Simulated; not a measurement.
# Gate voltage at the highest density: 1T-HfS2 under 1T-SnS2, AA'

A layer charged from two gates alike needs a voltage that grows with the carrier density; the slope is e over the total capacitance.

How it was computed: unnamed code, plane waves with PAW datasets (the program's set soft_2), PBE-D3(BJ); isolated slab, charged sheets 5 Å from the outer atoms behind model barriers, atoms held, Fermi-Dirac smearing of 0.02585 eV. The voltage is that of the gates (their mean) against the layer's Fermi level, from the uncharged case, which has a gap of 1.24 eV.

| run | added electrons (10¹³ per cm²) | gate voltage (V) |
| --- | --- | --- |
| run 1 | −1.00 | −1.05 |
| run 2 | −2.00 | −1.48 |
| run 3 | −4.00 | −2.26 |
| run 4 | −7.00 | −3.40 |
| run 5 | −11.00 | ? |

Q: Estimate the withheld value from the rows shown.

A least-squares line through the 4 rows shown has slope 0.3898 and intercept −0.6832; no row lies more than 0.02 V off it. The capacitance is 1.602/0.3898 = 4.11 µF/cm², against 3.54 µF/cm² for plates 5 Å apart in vacuum on both sides; it is the larger, as where the added charge has its centre outside the outer atoms (not examined here). The intercept is mostly the shift of the Fermi level from inside the gap to the band edge. At −11.00 it gives 0.3898 × (−11.00) + (−0.6832) = −4.97 V, beyond the rows fitted. Rounding and scatter of the rows alone allow about ±0.057 V there.

The run itself gives −4.90 V: a miss of +0.07 V, or 1.4 % of the value. The capacitance rises a little towards the highest density.

Caveats: The gates are model sheets, not atoms, and low densities sample few k-points. Spin-orbit coupling is left out, which changes the bands of elements this heavy.

Wall times in the study that this comes from, which may hold more runs than are used here (PBE-D3(BJ), HfSnS4, 6 atoms, cutoff 420 eV), all on 4 threads of Arm Neoverse V1, shared host:

| run | charge | k-mesh | wall time |
| --- | --- | --- | --- |
| cell relaxation | 0 | 12×12×1 | 2 min |
| SCF, bands and DOS | 0 | 48×48×1 | 4.1 min |
| SCF | +0.011464 | 48×48×1 | 4.5 min |
| SCF | +0.02293 | 48×48×1 | 4.2 min |
| SCF | +0.04586 | 48×48×1 | 4.3 min |
| SCF | +0.080254 | 48×48×1 | 4.3 min |
| SCF | +0.126114 | 48×48×1 | 4.7 min |
| SCF, bands and DOS | -0.02293 | 48×48×1 | 4.9 min |
| SCF, bands and DOS | -0.06879 | 48×48×1 | 4.7 min |
